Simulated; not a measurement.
# SnSe2/ZrS2: band offsets and transmission through a thin layer, part 2 of 5

Aim: the band alignment of SnSe2/ZrS2 and what a thin layer of the second crystal passes. The lead is SnSe2 1T layers and the layer set into it ZrS2 1T layers, on a common net of side 3.84 Å (+0.0 % and +4.6 % against typed lattice constants near PBE's). Layer spacings come from each crystal relaxed along the normal on that net, and the joins take the mean spacing. The first steps treat the bulk crystals alone. r2SCAN has lattice constants of its own, so the true strain differs.

r2SCAN+D3(BJ) DFT, plane waves, PAW files (the session's first sound run).

So far: The starting structure; Relaxing along the normal, strain 0.0463, crystal ZrS2 1T layers.

### 3. Band edges, strain 0.0463, crystal ZrS2 1T layers

This step: r2SCAN DFT, plane waves, PAW files.

The band edges of this cell are searched, off the mesh as well.

Input file input.yaml:

```yaml
crystal:
  lattice:
    - [3.84, 0.0, 0.0]
    - [-1.92, 3.3255375505, 0.0]
    - [0.0, 0.0, 5.7095966558]
  atoms:
    - { symbol: S, position: [0.3333333333, 0.6666666667, 0.0105797967] }
    - { symbol: Zr, position: [0.0, 0.0, 0.2487135506] }
    - { symbol: S, position: [0.6666666667, 0.3333333333, 0.4868473045] }
kpoints:
  mp_grid: { grid: [8, 8, 4] }
  band_path: { path: [VBM, CBM], npoints: 24 }
scf:
  occupations: { method: fixed }
  max_iter: 120
hamiltonian:
  xc: r2scan
output:
  eigenvalues: true
checkpoint:
  write: ZrS2.run
  compress: false
  write_wavefunctions: false
```

The run is started by

```
> dft run input.yaml --threads 4 --pin off --max-ram 8192MiB --backend cpu --events-out ev --progress --plain --runs-dir out
```

Numbers of over 12 decimals in the logs are rounded to 6 here.

Log:

```text
[...]
Crystal: 3 atoms, lattice volume = 72.912 Å³
Basis set: ecut = 500 eV, 1839 PW (Γ), exchange–correlation on 120×120×180 points (64 copies of the dense FFT grid, shifted against one another)
Bands: 16, of which v1, the nominal top of the filled ones, is band 12 counted from 1 (11 counted from 0)
Symmetry: 12 space group operations
[...]
k-points: 35 of 256
[...]
SCF iter   1: F=—  HF=-6011.913635 eV  |F-HF|=—  |Δ(HF+E_count)|=         —  Δρ=7.42e-3  dr2=7.58e-2  dr2_τ=3.15e-2  ethr=1.77e-3  ⟨swp⟩=5.0  Hψ=2759  notcnv=0  defer=61
[...]
SCF iter   6: F=-6011.928762 eV  HF=-6011.928762 eV  |F-HF|=2.45e-9  |Δ(HF+E_count)|=   7.44e-7  Δρ=6.36e-6  dr2=4.51e-8  dr2_τ=3.39e-9  ethr=4.17e-10  ⟨swp⟩=5.3  Hψ=2099  notcnv=0
SCF 1 converged in 6 iterations: F = -6011.928762 eV  dr2 = 4.51e-8
[...]
NSCF: frozen V_eff on 34 k-points
[...]
SCF converged after 6 iterations
Free energy (F): -6011.928762 eV
[...]
Internal energy: -6011.928762 eV  (E = F + TS)
E sigma→0 (E₀):  -6011.928762 eV
Fermi energy:    6.306569 eV
[...]
--- Band table (eV; the first three rows and the last of 35) ---
  k-point 0: bands = [... 8 lower, 2.9161, 5.7671, 5.7671, 6.3066, 7.8113, 7.8113, 9.0168, 11.3020]
  k-point 1: bands = [... 8 lower, 2.9388, 5.5303, 5.6913, 5.6913, 7.7886, 7.7886, 9.1014, 11.5017]
  k-point 2: bands = [... 8 lower, 3.1072, 4.5758, 5.6173, 5.6173, 7.7648, 7.7648, 9.1373, 11.7207]
  k-point 34: bands = [... 8 lower, 3.3295, 3.9672, 4.4882, 4.7806, 8.2955, 9.1461, 9.2798, 11.2659]
```

Elapsed: 2.3 s, on 4 threads of Intel Xeon 6975P-C (Granite Rapids), shared host; peak memory 0.55 GiB; 7.7 s of CPU time.

The column dr2 measures how far the density is from self-consistency, as an energy; F and HF (Harris–Foulkes) agree once it is small.

This step gave:

- free energy: -6011.9288 eV
- Fermi energy: 6.307 eV
- gap on the k-mesh: 1.364 eV
- gap on path: 1.364 eV, by band count; negative where bands overlap
- edge places on path: 0, 1.093 1/A along the path

Electronic bands along the path, in eV, zero at the Fermi level (highest filled level under fixed occupations); v1 is the highest filled band, c1 the lowest empty one:

```csv
point,v4,v3,v2,v1,c1,c2,c3,c4
VBM,-3.39,-0.54,-0.54,0.00,1.50,1.50,2.71,5.00
halfway,-3.00,-2.38,-1.52,-0.77,1.54,2.56,3.04,4.61
CBM,-2.99,-2.13,-1.50,-0.82,1.36,2.88,2.98,5.11
```

The electronic bands as a text plot (rows in eV, shown from -4.6 to 4.4 only; labels by their first letter):

```
    4.3 |                 +++
    3.9 |
    3.5 |
    3.1 |                    ++++++++++++++++++++++++++++++++++++
    2.8 |++++++++++++++++++++         +++++++++++++++++++++++++++
    2.4 |                    +++++++++
    2.0 |          ++++++++++
    1.6 |+++++++++++++++++++++++++++++++++++++++++++
    1.2 |                                           +++++++++++++
    0.9 |
    0.5 |
    0.1 |********
   -0.3 |        **************
   -0.6 |**********            *******                          *
   -1.0 |        ************         *********   **************
   -1.4 |             ****   *********         ***    ***********
   -1.8 |                 ***         ****************
   -2.1 |                    *******    *************************
   -2.5 |                           ****
   -2.9 |                        ********************************
   -3.3 |********************************************************
   -3.7 |                    **************
   -4.0 |        ************              *********
   -4.4 |********                                   *************
         V                                                      C
```

The searched edges give 1.36 eV, as on the mesh.

### 4. Relaxing along the normal, strain 0, crystal SnSe2 1T layers

This step: r2SCAN+D3(BJ) DFT, plane waves, PAW files.

System of this step: SnSe2. It takes space group P-3m1 (No. 164, trigonal). The conventional cell has a = 3.840 Å, b = 3.840 Å, c = 6.140 Å, α = 90.00°, β = 90.00°, γ = 120.00°. Nearest to Se lie 3 Sn at 2.73 Å. Nearest to Sn lie 6 Se at 2.73 Å. Farther neighbours and most contacts between anions are not listed.

The crystal is held to the common net and relaxed along the normal.

Input file input.yaml:

```yaml
crystal:
  lattice:
    - [3.84, 0.0, 0.0]
    - [-1.92, 3.3255375505, 0.0]
    - [0.0, 0.0, 6.14]
  atoms:
    - { symbol: Se, position: [0.3333333333, 0.6666666667, 0.0] }
    - { symbol: Sn, position: [0.0, 0.0, 0.2589576547] }
    - { symbol: Se, position: [0.6666666667, 0.3333333333, 0.5179153094] }
kpoints:
  mp_grid: { grid: [8, 8, 4] }
scf:
  occupations: { method: fixed }
  max_iter: 120
hamiltonian:
  xc: r2scan
  dispersion: d3bj
output: {}
relax:
  f_tol: 0.01
  max_steps: 40
  cell: { fix: [a, b, angles] }
```

Log:

```text
[...]
Crystal: 3 atoms, lattice volume = 78.408 Å³
Basis set: ecut = 500 eV, 1985 PW (Γ), exchange–correlation on 120×120×180 points (64 copies of the dense FFT grid, shifted against one another)
Bands: 28, of which v1, the nominal top of the filled ones, is band 23 counted from 1 (22 counted from 0)
Symmetry: 12 space group operations
[...]
k-points: 35 of 256
[...]
SCF iter   1: F=—  HF=-16996.637217 eV  |F-HF|=—  |Δ(HF+E_count)|=         —  Δρ=6.70e-3  dr2=5.68e-2  dr2_τ=6.47e-3  ethr=1.77e-3  ⟨swp⟩=5.0  Hψ=3573  notcnv=0  defer=104
[...]
SCF iter   6: F=-16996.649177 eV  HF=-16996.649177 eV  |F-HF|=1.21e-8  |Δ(HF+E_count)|=   1.55e-6  Δρ=7.78e-6  dr2=5.35e-8  dr2_τ=6.71e-10  ethr=2.17e-10  ⟨swp⟩=3.6  Hψ=3956  notcnv=0
SCF 1 converged in 6 iterations: F = -16996.649177 eV  dr2 = 5.35e-8
[...]
relax step   1: F+E_penalty+E_count = -16996.64917658 eV  Δ(F+E_penalty+E_count) = +0.000e0 eV  max|allowed force component| = 2.394e-1 eV/Å  Δτ_max = 0.0000 Å  P = -0.937 GPa  Ω = 78.408 Å³  fix = [a, b, alpha, beta, gamma]  reactions: a -0.879, b -0.879 GPa  (6 SCF iters, dr2 threshold 1.00e-7 eV, accepted)
Crystal: 3 atoms, lattice volume = 79.331 Å³
[...]
SCF iter   6: F=-16996.619381 eV  HF=-16996.619381 eV  |F-HF|=1.46e-7  |Δ(HF+E_count)|=   1.31e-6  Δρ=1.59e-5  dr2=2.19e-7  dr2_τ=2.83e-9  ethr=6.52e-10  ⟨swp⟩=3.1  Hψ=3998  notcnv=0
SCF 2 converged in 6 iterations: F = -16996.619381 eV  dr2 = 2.19e-7
relax step   2: F+E_penalty+E_count = -16996.61938091 eV  Δ(F+E_penalty+E_count) = +2.980e-2 eV  max|allowed force component| = 6.275e-1 eV/Å  Δτ_max = 0.0969 Å  P = +1.827 GPa  Ω = 79.331 Å³  energy of the carried Pulay correction = -3.467e-5 eV  fix = [a, b, alpha, beta, gamma]  (6 SCF iters, dr2 threshold 3.00e-7 eV, rejected (line search))
Crystal: 3 atoms, lattice volume = 78.960 Å³
[...]
SCF iter   9: F=-16996.655433 eV  HF=-16996.655433 eV  |F-HF|=7.28e-12  |Δ(HF+E_count)|=  2.11e-10  Δρ=1.39e-7  dr2=1.87e-11  dr2_τ=6.32e-13  ethr=1.00e-12  ⟨swp⟩=6.7  Hψ=4649  notcnv=0
SCF 3 converged in 9 iterations: F = -16996.655433 eV  dr2 = 1.87e-11
relax step   3: F+E_penalty+E_count = -16996.65543315 eV  Δ(F+E_penalty+E_count) = -6.257e-3 eV  max|allowed force component| = 1.051e-2 eV/Å  Δτ_max = 0.0319 Å  P = -0.315 GPa  Ω = 78.960 Å³  energy of the carried Pulay correction = -2.078e-5 eV  fix = [a, b, alpha, beta, gamma]  reactions: a -0.493, b -0.493 GPa  (9 SCF iters, accepted)
[...]
relax step   4: F+E_penalty+E_count = -16996.65551459 eV  Δ(F+E_penalty+E_count) = -8.145e-5 eV  max|allowed force component| = 2.635e-3 eV/Å  Δτ_max = 0.0047 Å  P = -0.316 GPa  Ω = 79.160 Å³  energy of the carried Pulay correction = -2.826e-5 eV  fix = [a, b, alpha, beta, gamma]  reactions: a -0.495, b -0.495 GPa  (6 SCF iters, dr2 threshold 6.90e-9 eV, accepted)
Basis set: ecut = 500 eV, 1985 PW (Γ), exchange–correlation on 120×120×192 points (64 copies of the dense FFT grid, shifted against one another)
[...]
SCF iter   5: F=-16996.655544 eV  HF=-16996.655544 eV  |F-HF|=3.64e-12  |Δ(HF+E_count)|=  1.46e-11  Δρ=6.64e-8  dr2=6.25e-12  dr2_τ=1.63e-13  ethr=1.00e-12  ⟨swp⟩=6.0  Hψ=4449  notcnv=0
SCF 5 converged in 5 iterations: F = -16996.655544 eV  dr2 = 6.25e-12
relax step   5: F+E_penalty+E_count = -16996.65554405 eV  Δ(F+E_penalty+E_count) = -2.946e-5 eV  max|allowed force component| = 2.630e-3 eV/Å  Δτ_max = 0.0000 Å  P = -0.315 GPa  Ω = 79.160 Å³  fix = [a, b, alpha, beta, gamma]  reactions: a -0.495, b -0.495 GPa  stress off target by 4.39e-2 GPa on what of the cell is left free  SCF on the basis re-selected at this cell (its energy is not comparable with the rows above)  (5 SCF iters)
basis re-selected at this cell: Δ(F+E_penalty+E_count) = -2.946e-5 eV, ΔP = +0.000 GPa vs the last step (what re-selecting the basis moved, of the pressure what is left beyond the Pulay correction that the steps carried, after the strain that the cell walked since its last selection, with what the two solves' SCF thresholds leave and, on support functions, any second-order correction that the steps lacked; it is no measure of the basis error at this ecutwfc). The dense FFT grid was sized anew with the basis: this SCF ran on 30×30×48 points, the steps before it on 30×30×45, so part of this shift can come from that change (see relax.cell in the input reference). [rest of the remark cut]
SCF converged after 5 iterations
Free energy (F): -16996.655544 eV
[...]
Internal energy: -16996.655544 eV  (E = F + TS)
E sigma→0 (E₀):  -16996.655544 eV
Fermi energy:    7.447059 eV
[...]
--- Forces (eV/Å), atoms counted from 1 ---
  atom   1  Se    -0.00000000     0.00000000    -0.00262954
  atom   2  Sn     0.00000000    -0.00000000     0.00000000
  atom   3  Se    -0.00000000    -0.00000000     0.00262954
  max |Σ_I F_I| component: 9.25e-18 eV/Å
--- Stress (GPa, compression-positive) ---
       -0.494605       0.000000       0.000000
        0.000000      -0.494605       0.000000
        0.000000       0.000000       0.043924
  P = ⅓ Tr σ = -0.3151 GPa (-3.151 kbar)
--- Relaxed structure (4 steps of the walk, 3 accepted, 1 SCFs on fresh bases) ---
[...]
cell:  # Å, volume = 79.1598 Å³
    - [3.840000, 0, 0]
    - [-1.920000, 3.325538, 0]
    - [0, 0, 6.198856]
  atoms:
    - { symbol: Se, position: [0.333333, 0.666667, 0.00596834] }
    - { symbol: Sn, position: [0, 0, 0.2589576547] }
    - { symbol: Se, position: [0.666667, 0.333333, 0.511947] }
```

Run time: 7 s. Hardware: 4 threads; peak memory 0.67 GiB.

The steps of the relaxation:

```csv
step,energy less that of the first step (eV),largest force component (eV/Å),pressure (GPa),volume (Å³)
1,0.0000,0.2394,-0.94,78.41
2,0.0298,0.6275,1.83,79.33
3,-0.0063,0.0105,-0.32,78.96
4,-0.0063,0.0026,-0.32,79.16
5*,-0.0064,0.0026,-0.32,79.16
```

Relaxation steps marked * repeat the geometry before them on a plane-wave basis chosen anew for their cell, so energy and pressure can jump there. Relaxation step 2 was tried and not accepted.

The run keeps the 12 symmetry operations that it works with, so distortions that break them were not tested.

```csv
"conventional cell, symmetrised",before,after,change
a (Å),3.840,3.840,-0.0 %
b (Å),3.840,3.840,-0.0 %
c (Å),6.140,6.199,+1.0 %
volume (Å³/atom),26.14,26.39,+1.0 %
```

The atoms that moved most (Å, as changes of fractional coordinates times the final cell):

```csv
atom,dx,dy,dz,length
Se3,0.000,0.000,-0.037,0.037
Se1,0.000,0.000,0.037,0.037
```

The relaxed structure:

```xyz
3
Lattice="3.8400 0.0000 0.0000 -1.9200 3.3255 0.0000 0.0000 0.0000 6.1989" Properties=species:S:1:pos:R:3 pbc="T T T"
Se    0.0000    2.2170    0.0370
Sn    0.0000    0.0000    1.6052
Se    1.9200    1.1085    3.1735
```

This step gave:

| Quantity | Value |
| --- | --- |
| free energy | -16996.6555 eV |
| Fermi energy | 7.447 eV |
| pressure | -0.3151 GPa |

The relaxation ends with a largest force component of 0.0026 eV/Å.

### 5. Band edges, strain 0, crystal SnSe2 1T layers

This step: r2SCAN DFT, plane waves, PAW files.

The band edges of the next crystal.

Input file input.yaml:

```yaml
crystal:
  lattice:
    - [3.84, 0.0, 0.0]
    - [-1.92, 3.3255375505, 0.0]
    - [0.0, 0.0, 6.1988564576]
  atoms:
    - { symbol: Se, position: [0.3333333333, 0.6666666667, 0.0059683442] }
    - { symbol: Sn, position: [0.0, 0.0, 0.2589576547] }
    - { symbol: Se, position: [0.6666666667, 0.3333333333, 0.5119469652] }
kpoints:
  mp_grid: { grid: [8, 8, 4] }
  band_path: { path: [VBM, CBM], npoints: 24 }
scf:
  occupations: { method: fixed }
  max_iter: 120
hamiltonian:
  xc: r2scan
output:
  eigenvalues: true
checkpoint:
  write: SnSe2.run
  compress: false
  write_wavefunctions: false
```

Log:

```text
[...]
Crystal: 3 atoms, lattice volume = 79.160 Å³
Basis set: ecut = 500 eV, 1985 PW (Γ), exchange–correlation on 120×120×192 points (64 copies of the dense FFT grid, shifted against one another)
Bands: 28, of which v1, the nominal top of the filled ones, is band 23 counted from 1 (22 counted from 0)
Symmetry: 12 space group operations
[...]
k-points: 35 of 256
[...]
SCF iter   1: F=—  HF=-16996.146459 eV  |F-HF|=—  |Δ(HF+E_count)|=         —  Δρ=6.57e-3  dr2=5.67e-2  dr2_τ=6.89e-3  ethr=1.77e-3  ⟨swp⟩=5.0  Hψ=3577  notcnv=0  defer=102
[...]
SCF iter   6: F=-16996.159739 eV  HF=-16996.159739 eV  |F-HF|=1.06e-8  |Δ(HF+E_count)|=   1.54e-6  Δρ=7.24e-6  dr2=4.71e-8  dr2_τ=5.71e-10  ethr=2.17e-10  ⟨swp⟩=7.7  Hψ=4472  notcnv=0
SCF 1 converged in 6 iterations: F = -16996.159739 eV  dr2 = 4.71e-8
[...]
SCF converged after 6 iterations
Free energy (F): -16996.159739 eV
[...]
Internal energy: -16996.159739 eV  (E = F + TS)
E sigma→0 (E₀):  -16996.159739 eV
Fermi energy:    7.446969 eV
[...]
--- Band table (eV; the first three rows and the last of 35) ---
  k-point 0: bands = [... 19 lower, 6.8387, 7.1151, 7.1151, 7.4027, 8.8425, 10.9774, 12.4832, 12.4832, ... 1 higher]
  k-point 1: bands = [... 19 lower, 6.7771, 6.7771, 7.2065, 7.2065, 9.6784, 10.9679, 12.3422, 12.3422, ... 1 higher]
  k-point 2: bands = [... 19 lower, 6.7348, 6.7348, 7.2794, 7.2794, 10.2185, 10.9169, 12.2089, 12.2089, ... 1 higher]
  k-point 34: bands = [... 19 lower, 3.5101, 4.1497, 6.9778, 7.1067, 9.9253, 12.5873, 12.6317, 13.9679, ... 1 higher]
```

It took 4.6 s on 4 threads; peak memory 0.61 GiB.

This step gave:

* free energy: -16996.1597 eV
* gap on the k-mesh: 1.043 eV
* gap on path: 0.8898 eV, by band count; negative where bands overlap
* edge places on path: 0, 0.7258 1/A along the path

The electronic bands at the labelled points (eV, zero at the Fermi level (highest filled level under fixed occupations); # counts the bands kept):

```csv
point,#3,#4,#5,#6,#7,#8,#9,#10
VBM,-1.78,-0.61,-0.45,0.04,2.47,4.48,4.66,5.48
halfway,-2.63,-1.92,-0.80,-0.24,1.71,4.80,5.96,6.91
CBM,-2.39,-2.19,-0.85,-0.58,0.93,4.69,5.86,6.44
```

The searched edges give 0.890 eV, under the 1.04 eV of the mesh, which misses an edge.

(Part 2 of 5 ends here.)

[Logs are printed without paths, hosts, clocks, repeated set-up lines and the standing remarks that a program may print on its own settings, such as how far it seeks lower states.]

[Hosts, paths, dates, database ids (printed as entryN), source tags and the programs' standing remarks are cut or masked in the printed files.]
